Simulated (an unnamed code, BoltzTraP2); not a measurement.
**Strain and the band edges of Rb3SeBr (invented, antiperovskite type)**

What does a small strain do to the gap and valleys of Rb3SeBr (invented, antiperovskite type)? The cell was relaxed beforehand at this level; its volume lies 23.0 % under that of the starting entry.

Method: DFT PBEsol, scalar-relativistic, plane waves, PAW, in the unnamed code.

## Step 1: Set-up

Symmetry: Pm-3m, No. 221, cubic system. Conventional cell: a = 6.423 Å, b = 6.423 Å, c = 6.423 Å, α = 90.00°, β = 90.00°, γ = 90.00°. Nearest to Br lie 12 Rb at 4.54 Å. Nearest to Se lie 6 Rb at 3.21 Å. Nearest to Rb lie 2 Se at 3.21 Å. Farther neighbours and most contacts between anions are not listed.

As a file:

```cif
data_structure
_symmetry_space_group_name_H-M 'Pm-3m'
_symmetry_Int_Tables_number 221
_cell_length_a 6.4228
_cell_length_b 6.4228
_cell_length_c 6.4228
_cell_angle_alpha 90.000
_cell_angle_beta 90.000
_cell_angle_gamma 90.000
_cell_volume 264.95
loop_
_atom_site_label
_atom_site_type_symbol
_atom_site_symmetry_multiplicity
_atom_site_Wyckoff_symbol
_atom_site_fract_x
_atom_site_fract_y
_atom_site_fract_z
_atom_site_occupancy
Br1 Br 1 a 0.00000 0.00000 0.00000 1
Se1 Se 1 b 0.50000 0.50000 0.50000 1
Rb1 Rb 3 c 0.50000 0.50000 0.00000 1
```

## Step 2: Tight relaxation

The runs that follow take small differences, which need a base closer to rest than an ordinary relaxation gives.

input.yaml reads:

```yaml
crystal:
  lattice:
    - [6.4227897347, 0.0, 0.0]
    - [0.0, 6.4227897347, 0.0]
    - [0.0, 0.0, 6.4227897347]
  atoms:
    - { symbol: Br, position: [0.0, 0.0, 0.0] }
    - { symbol: Se, position: [0.5, 0.5, 0.5] }
    - { symbol: Rb, position: [0.5, 0.5, 0.0] }
    - { symbol: Rb, position: [0.5, 0.0, 0.5] }
    - { symbol: Rb, position: [0.0, 0.5, 0.5] }
kpoints:
  mp_grid: { grid: [4, 4, 4] }
hamiltonian:
  xc: pbesol
scf:
  occupations: { method: fixed }
output:
  forces: true
  stress: true
  eigenvalues: true
relax:
  adjacent_minimum: "off"
  f_tol: 0.001
  max_steps: 60
  cell: { stress_tol: 0.01 }
```

Launch:

```console
dft run input.yaml --threads 4 --pin off --max-ram 9216MiB --backend cpu --events-out ev --progress --plain --runs-dir out
```

Numbers of over 12 decimals in the logs are rounded to 6 here.

Log:

```text
Engine: dft, x86_64-unknown-linux-gnu
Pseudopotentials: kind: paw
Pseudopotential: Br, paw, valence charge 7, recommended cutoff 420 eV (normal), Br.paw
Pseudopotential: Se, paw, valence charge 16, recommended cutoff 420 eV (normal), Se.paw
Pseudopotential: Rb, paw, valence charge 9, recommended cutoff 420 eV (normal), Rb.paw
Functional definition: PBEsol
  exchange = pbesol_x
[...]
F+E_penalty+E_count = -17817.29225916 eV   max|allowed force component| = 4.049e-30 eV/Å   (the final SCF, on the basis selected at the relaxed cell)
  cell:  # Å, volume = 263.9919 Å³
    - [6.415003, 0, 0]
    - [0, 6.415003, 0.0]
    - [0, 0.0, 6.415003]
  atoms:
    - { symbol: Br, position: [0, 0, 0] }
    - { symbol: Se, position: [0.5, 0.5, 0.5] }
    - { symbol: Rb, position: [0.5, 0.5, 0] }
    - { symbol: Rb, position: [0.5, 0, 0.5] }
    - { symbol: Rb, position: [0, 0.5, 0.5] }
[key lines of the parts left out:]
SCF converged after 6 iterations
Free energy (F): -17817.292259 eV
Fermi energy:    1.980922 eV
P = ⅓ Tr σ = 0.0003 GPa (0.003 kbar)
```

It took 7.9 s on 4 threads of Intel Xeon Platinum 8488C (Sapphire Rapids), shared host; peak memory 0.66 GiB.

The steps of the relaxation:

```tsv
step	energy less that of the first step (eV)	largest force component (eV/Å)	pressure (GPa)	volume (Å³)
1	0.0000	0.0000	-0.04	264.95
2	-0.0001	0.0000	-0.03	264.67
3	-0.0001	0.0000	0.00	263.99
4*	-0.0001	0.0000	0.00	263.99
```

Relaxation steps marked * repeat the geometry before them on a plane-wave basis chosen anew for their cell, so energy and pressure can jump there.

The run keeps the 48 symmetry operations that it works with, so distortions that break them were not tested.

```tsv
conventional cell, symmetrised	before	after	change
a (Å)	6.423	6.415	-0.1 %
b (Å)	6.423	6.415	-0.1 %
c (Å)	6.423	6.415	-0.1 %
volume (Å³/atom)	52.99	52.80	-0.4 %
```

Final coordinates:

```xyz
5
Lattice="6.4150 0.0000 0.0000 0.0000 6.4150 0.0000 0.0000 0.0000 6.4150" Properties=species:S:1:pos:R:3 pbc="T T T"
Br    0.0000    0.0000    0.0000
Se    3.2075    3.2075    3.2075
Rb    3.2075    3.2075    0.0000
Rb    3.2075    0.0000    3.2075
Rb    0.0000    3.2075    3.2075
```

This step gave:

```yaml
free_energy: -17817.2923 eV
pressure: 2.72e-4 GPa
energy_per_atom: -3563.4585 eV
volume_per_atom: 52.80 Å³
vbm_k: 0, 0, 0
cbm_k: 0, 0, 0
gap_on_the_ground_state_mesh: 1.350 eV
direct_gap_on_the_ground_state_mesh: 1.350 eV
```

The cell shrank by 0.4 % in volume.

## Step 3: Curvature at the band edges

The curvature is taken from levels at small steps around each extremum, in 13 directions and at two step lengths.

input.yaml reads:

```yaml
crystal:
  lattice:
    - [6.4150028996, 0.0, 0.0]
    - [0.0, 6.4150028996, 0.0]
    - [0.0, 0.0, 6.4150028996]
  atoms:
    - { symbol: Br, position: [0.0, 0.0, 0.0] }
    - { symbol: Se, position: [0.5, 0.5, 0.5] }
    - { symbol: Rb, position: [0.5, 0.5, 0.0] }
    - { symbol: Rb, position: [0.5, 0.0, 0.5] }
    - { symbol: Rb, position: [0.0, 0.5, 0.5] }
kpoints:
  mp_grid: { grid: [4, 4, 4] }
hamiltonian:
  xc: pbesol
scf:
  occupations: { method: gaussian, width: 0.01 }
  n_extra_bands: 11
output:
  eigenvalues: true
  eigenstates:
    kpoints:
      - [0.0, 0.0, 0.0]
      - [0.008167835, 0.0, 0.0]
      - [0.0, 0.008167835, 0.0]
      - [0.0, 0.0, 0.008167835]
      - [0.005775532, 0.005775532, 0.0]
      - [0.005775532, -0.005775532, 0.0]
      - [0.005775532, 0.0, 0.005775532]
      - [0.005775532, 0.0, -0.005775532]
      [... 98 more points cut here ...]
checkpoint:
  read: start.run
  write: ck
  compress: false
  write_wavefunctions: false
  write_every: 100000
```

Log:

```text
Warning: checkpoint.read: basis.xc_grid differs: saved 2, current 1 (points along each axis for each point of the dense box; where the key is left out runs that use forces, runs that use the stress, dielectric runs by a finite field, finite-displacement phonons, runs of phonons.displacement_patterns under a GGA or a meta-GGA, phonons by method: dfpt, dielectric runs by the response, runs on support functions, runs on [...]
[...]
--- Band table (eV; the first three rows and the last of 10) ---
  k-point 0: bands = [... 21 lower, 0.1965, 1.9809, 1.9809, 1.9809, 3.3298, 5.3852, 5.3852, 5.9912, ... 7 higher]
  k-point 1: bands = [... 21 lower, 0.1915, 1.4923, 1.9321, 1.9321, 3.8133, 5.4580, 5.6899, 6.1237, ... 7 higher]
  k-point 2: bands = [... 21 lower, 0.1864, 1.0973, 1.8860, 1.8860, 4.7020, 4.8828, 6.2085, 6.3083, ... 7 higher]
  k-point 9: bands = [... 21 lower, 0.1411, 0.9664, 0.9664, 0.9664, 5.7746, 6.0700, 6.0700, 6.0700, ... 7 higher]
[key lines of the parts left out:]
SCF converged after 2 iterations
Free energy (F): -17817.292613 eV
Fermi energy:    2.655397 eV
```

It took 13 s on 4 threads; peak memory 0.83 GiB; 49 s of CPU time.

This step gave:

```yaml
free_energy: -17817.2926 eV
gap: 1.349 eV
gap_on_the_ground_state_mesh: 1.349 eV
direct_gap_on_the_ground_state_mesh: 1.349 eV
least_direct_gap_at_the_extrema: 1.349 eV
```

Principal masses from central differences at 0.008 and 0.03 1/Å; none where several bands meet, where no mass tensor could be fitted or where the gap at the point is too small for a parabola. Band extrema:

```tsv
band	point	k1	k2	k3	valleys in the zone	degeneracy	E - E_VBM (eV)	direct gap there (eV)	m1 (m_e)	m2 (m_e)	m3 (m_e)	DOS mass of one valley (m_e)	conductivity mass (m_e)	non-parabolicity (1/eV)
conduction	Γ	0	0	0	1	1	1.349	1.349	0.377	0.377	0.377	0.377	0.377	-
valence	Γ	0	0	0	1	3	0	1.349	-	-	-	-	-	-
```

The refined gap is 1.349 eV, within a few meV of the value on the ground-state mesh. The valence top is threefold here, which spin–orbit coupling would split.

## Step 4: Strained cell: uniform, +0.5 %

Uniform scaling of the cell gives the volume potentials and the stiffness against it.

The cell differs from the one that the last finished run ended in (a 6.415 → 6.447 Å, b 6.415 → 6.447 Å, c 6.415 → 6.447 Å).

input.yaml reads:

```yaml
crystal:
  lattice:
    - [6.447077914, 0.0, 0.0]
    - [0.0, 6.447077914, 0.0]
    - [0.0, 0.0, 6.447077914]
  atoms:
    - { symbol: Br, position: [0.0, 0.0, 0.0] }
    - { symbol: Se, position: [0.5, 0.5, 0.5] }
    - { symbol: Rb, position: [0.5, 0.5, 0.0] }
    - { symbol: Rb, position: [0.5, 0.0, 0.5] }
    - { symbol: Rb, position: [0.0, 0.5, 0.5] }
kpoints:
  mp_grid: { grid: [4, 4, 4] }
hamiltonian:
  xc: pbesol
scf:
  occupations: { method: gaussian, width: 0.01 }
  n_extra_bands: 9
output:
  forces: true
  stress: true
  eigenvalues: true
  eigenstates: { kpoints: [[0.0, 0.0, 0.0], [0.0, 0.0, 0.0]] }
  write_potential: true
  volumetric_format: npy
```

Log:

```text
[...]
Crystal: 5 atoms, lattice volume = 267.972 Å³
Basis set: ecut = 420 eV, 5257 PW (Γ), exchange–correlation on 90×90×90 points (8 copies of the dense FFT grid, shifted against one another)
Bands: 34, of which v1, the nominal top of the filled ones, is band 25 counted from 1 (24 counted from 0)
Symmetry: 48 space group operations
[...]
k-points: 10 of 64
[...]
k-point 0: bands = [... 21 lower, 0.1382, 1.8830, 1.8830, 1.8830, 3.2437, 5.3042, 5.3042, 5.9142, ... 5 higher]
  k-point 1: bands = [... 21 lower, 0.1336, 1.4090, 1.8362, 1.8362, 3.7208, 5.3663, 5.6058, 6.0449, ... 5 higher]
  k-point 2: bands = [... 21 lower, 0.1291, 1.0256, 1.7918, 1.7918, 4.6099, 4.7701, 6.1228, 6.2269, ... 5 higher]
  k-point 9: bands = [... 21 lower, 0.0843, 0.9009, 0.9009, 0.9009, 5.6874, 5.9686, 5.9686, 5.9686, ... 5 higher]
[key lines of the parts left out:]
SCF converged after 6 iterations
Free energy (F): -17817.290420 eV
Fermi energy:    2.563377 eV
P = ⅓ Tr σ = -0.1461 GPa (-1.461 kbar)
```

Run time: 1.8 s. Hardware: 4 threads; peak memory 0.65 GiB; 6 s of CPU time.

From the run's Fermi level; bands 1 to 25 are filled. Levels at the listed points:

```tsv
k1	k2	k3	band 23 (eV)	band 24 (eV)	band 25 (eV)	band 26 (eV)	band 27 (eV)	band 28 (eV)
0	0	0	-0.6804	-0.6804	-0.6804	0.6803	2.741	2.741
0	0	0	-0.6804	-0.6804	-0.6804	0.6803	2.741	2.741
```

The pressure is -0.15 GPa.

The run ends at a pressure of -0.15 GPa.

## Step 5: Strained cell: uniform, -0.5 %

The same strain reversed: the difference of the two runs gives the linear term.

The cell differs from the one that the last finished run ended in (a 6.447 → 6.383 Å, b 6.447 → 6.383 Å, c 6.447 → 6.383 Å).

input.yaml: that of step 4 with these lines changed.

```diff
@@ -2,5 +2,5 @@
   lattice:
-    - [6.447077914, 0.0, 0.0]
-    - [0.0, 6.447077914, 0.0]
-    - [0.0, 0.0, 6.447077914]
+    - [6.3829278851, 0.0, 0.0]
+    - [0.0, 6.3829278851, 0.0]
+    - [0.0, 0.0, 6.3829278851]
   atoms:
```

Log:

```text
[...]
Crystal: 5 atoms, lattice volume = 260.052 Å³
Basis set: ecut = 420 eV, 5041 PW (Γ), exchange–correlation on 90×90×90 points (8 copies of the dense FFT grid, shifted against one another)
Bands: 34, of which v1, the nominal top of the filled ones, is band 25 counted from 1 (24 counted from 0)
Symmetry: 48 space group operations
[...]
k-points: 10 of 64
[...]
k-point 0: bands = [... 21 lower, 0.2561, 2.0819, 2.0819, 2.0819, 3.4195, 5.4705, 5.4705, 6.0697, ... 5 higher]
  k-point 1: bands = [... 21 lower, 0.2505, 1.5783, 2.0311, 2.0311, 3.9094, 5.5539, 5.7786, 6.2039, ... 5 higher]
  k-point 2: bands = [... 21 lower, 0.2450, 1.1713, 1.9831, 1.9831, 4.7982, 4.9991, 6.2997, 6.3912, ... 5 higher]
  k-point 9: bands = [... 21 lower, 0.1993, 1.0337, 1.0337, 1.0337, 5.8635, 6.1732, 6.1732, 6.1732, ... 5 higher]
[key lines of the parts left out:]
SCF converged after 6 iterations
Free energy (F): -17817.290342 eV
Fermi energy:    2.750730 eV
P = ⅓ Tr σ = 0.1578 GPa (1.578 kbar)
```

Elapsed: 3.2 s, on 4 threads; peak memory 0.66 GiB.

From the run's Fermi level; bands 1 to 25 are filled. Levels at the listed points:

```tsv
k1	k2	k3	band 23 (eV)	band 24 (eV)	band 25 (eV)	band 26 (eV)	band 27 (eV)	band 28 (eV)
0	0	0	-0.6688	-0.6688	-0.6688	0.6688	2.72	2.72
0	0	0	-0.6688	-0.6688	-0.6688	0.6688	2.72	2.72
```

The pressure is 0.16 GPa.

The run ends at a pressure of 0.16 GPa.

## Step 6: Strained cell: along z, +0.5 %

A stretch along z lowers the symmetry: it can split degenerate edges and shift valleys on the z axis against those on x and y.

The cell differs from the one that the last finished run ended in (a 6.383 → 6.415 Å, b 6.383 → 6.415 Å, c 6.383 → 6.447 Å).

input.yaml: that of step 5 with these lines changed.

```diff
@@ -2,5 +2,5 @@
   lattice:
-    - [6.3829278851, 0.0, 0.0]
-    - [0.0, 6.3829278851, 0.0]
-    - [0.0, 0.0, 6.3829278851]
+    - [6.4150028996, 0.0, 0.0]
+    - [0.0, 6.4150028996, 0.0]
+    - [0.0, 0.0, 6.447077914]
   atoms:
```

Log:

```text
[...]
Crystal: 5 atoms, lattice volume = 265.312 Å³
Basis set: ecut = 420 eV, 5169 PW (Γ), exchange–correlation on 90×90×90 points (8 copies of the dense FFT grid, shifted against one another)
Bands: 34, of which v1, the nominal top of the filled ones, is band 25 counted from 1 (24 counted from 0)
Symmetry: 16 space group operations
[...]
k-points: 18 of 64
[...]
k-point 0: bands = [... 21 lower, 0.1776, 1.9343, 1.9552, 1.9552, 3.3014, 5.3505, 5.3677, 5.9629, ... 5 higher]
  k-point 1: bands = [... 21 lower, 0.1728, 1.4602, 1.9083, 1.9083, 3.7813, 5.4178, 5.6685, 6.1004, ... 5 higher]
  k-point 2: bands = [... 21 lower, 0.1680, 1.0768, 1.8639, 1.8639, 4.6703, 4.8350, 6.1804, 6.2799, ... 5 higher]
  k-point 17: bands = [... 21 lower, 0.1229, 0.9437, 0.9437, 0.9461, 5.7453, 6.0306, 6.0306, 6.0471, ... 5 higher]
[key lines of the parts left out:]
SCF converged after 6 iterations
Free energy (F): -17817.291689 eV
Fermi energy:    2.628348 eV
P = ⅓ Tr σ = -0.0490 GPa (-0.490 kbar)
```

Run time: 3.6 s. Hardware: 4 threads; peak memory 0.69 GiB; 13 s of CPU time.

From the run's Fermi level; bands 1 to 25 are filled. Levels at the listed points:

```tsv
k1	k2	k3	band 23 (eV)	band 24 (eV)	band 25 (eV)	band 26 (eV)	band 27 (eV)	band 28 (eV)
0	0	0	-0.694	-0.6732	-0.6732	0.6731	2.722	2.739
0	0	0	-0.694	-0.6732	-0.6732	0.6731	2.722	2.739
```

At this level the gap is 1.35 eV on the k-mesh of the self-consistent run, which can miss the band edges.

## Step 7: Strained cell: along z, -0.5 %

The same strain reversed: the difference of the two runs gives the linear term.

The cell differs from the one that the last finished run ended in (c 6.447 → 6.383 Å).

input.yaml: that of step 6 with these lines changed.

```diff
@@ -4,3 +4,3 @@
     - [0.0, 6.4150028996, 0.0]
-    - [0.0, 0.0, 6.447077914]
+    - [0.0, 0.0, 6.3829278851]
   atoms:
```

Log:

```text
[...]
Crystal: 5 atoms, lattice volume = 262.672 Å³
Basis set: ecut = 420 eV, 5137 PW (Γ), exchange–correlation on 90×90×90 points (8 copies of the dense FFT grid, shifted against one another)
Bands: 34, of which v1, the nominal top of the filled ones, is band 25 counted from 1 (24 counted from 0)
Symmetry: 16 space group operations
[...]
k-points: 18 of 64
[...]
k-point 0: bands = [... 21 lower, 0.2177, 2.0072, 2.0072, 2.0291, 3.3601, 5.4059, 5.4231, 6.0119, ... 5 higher]
  k-point 1: bands = [... 21 lower, 0.2102, 1.5256, 1.9564, 1.9564, 3.8472, 5.5014, 5.7148, 6.1473, ... 5 higher]
  k-point 2: bands = [... 21 lower, 0.2050, 1.1185, 1.9085, 1.9085, 4.7361, 4.9325, 6.2409, 6.3371, ... 5 higher]
  k-point 17: bands = [... 21 lower, 0.1608, 0.9873, 0.9894, 0.9894, 5.8040, 6.0930, 6.1099, 6.1099, ... 5 higher]
[key lines of the parts left out:]
SCF converged after 6 iterations
Free energy (F): -17817.291664 eV
Fermi energy:    2.694573 eV
P = ⅓ Tr σ = 0.0523 GPa (0.523 kbar)
```

The job ended after 3.8 s (4 threads; peak memory 0.68 GiB; 13 s of CPU time).

From the run's Fermi level; bands 1 to 25 are filled. Levels at the listed points:

```tsv
k1	k2	k3	band 23 (eV)	band 24 (eV)	band 25 (eV)	band 26 (eV)	band 27 (eV)	band 28 (eV)
0	0	0	-0.6874	-0.6874	-0.6655	0.6655	2.711	2.729
0	0	0	-0.6874	-0.6874	-0.6655	0.6655	2.711	2.729
```

The run ends at a pressure of 0.05 GPa.

[end of part 1 of 2]

[Launcher and loader lines and one remark on files are left out of these logs.]

[Logs are printed without paths, hosts, clocks, repeated set-up lines and the standing remarks that a program may print on its own settings, such as how far it seeks lower states.]

[Hosts, paths, dates, database ids (printed as entryN), source tags and the programs' standing remarks are cut or masked in the printed files.]
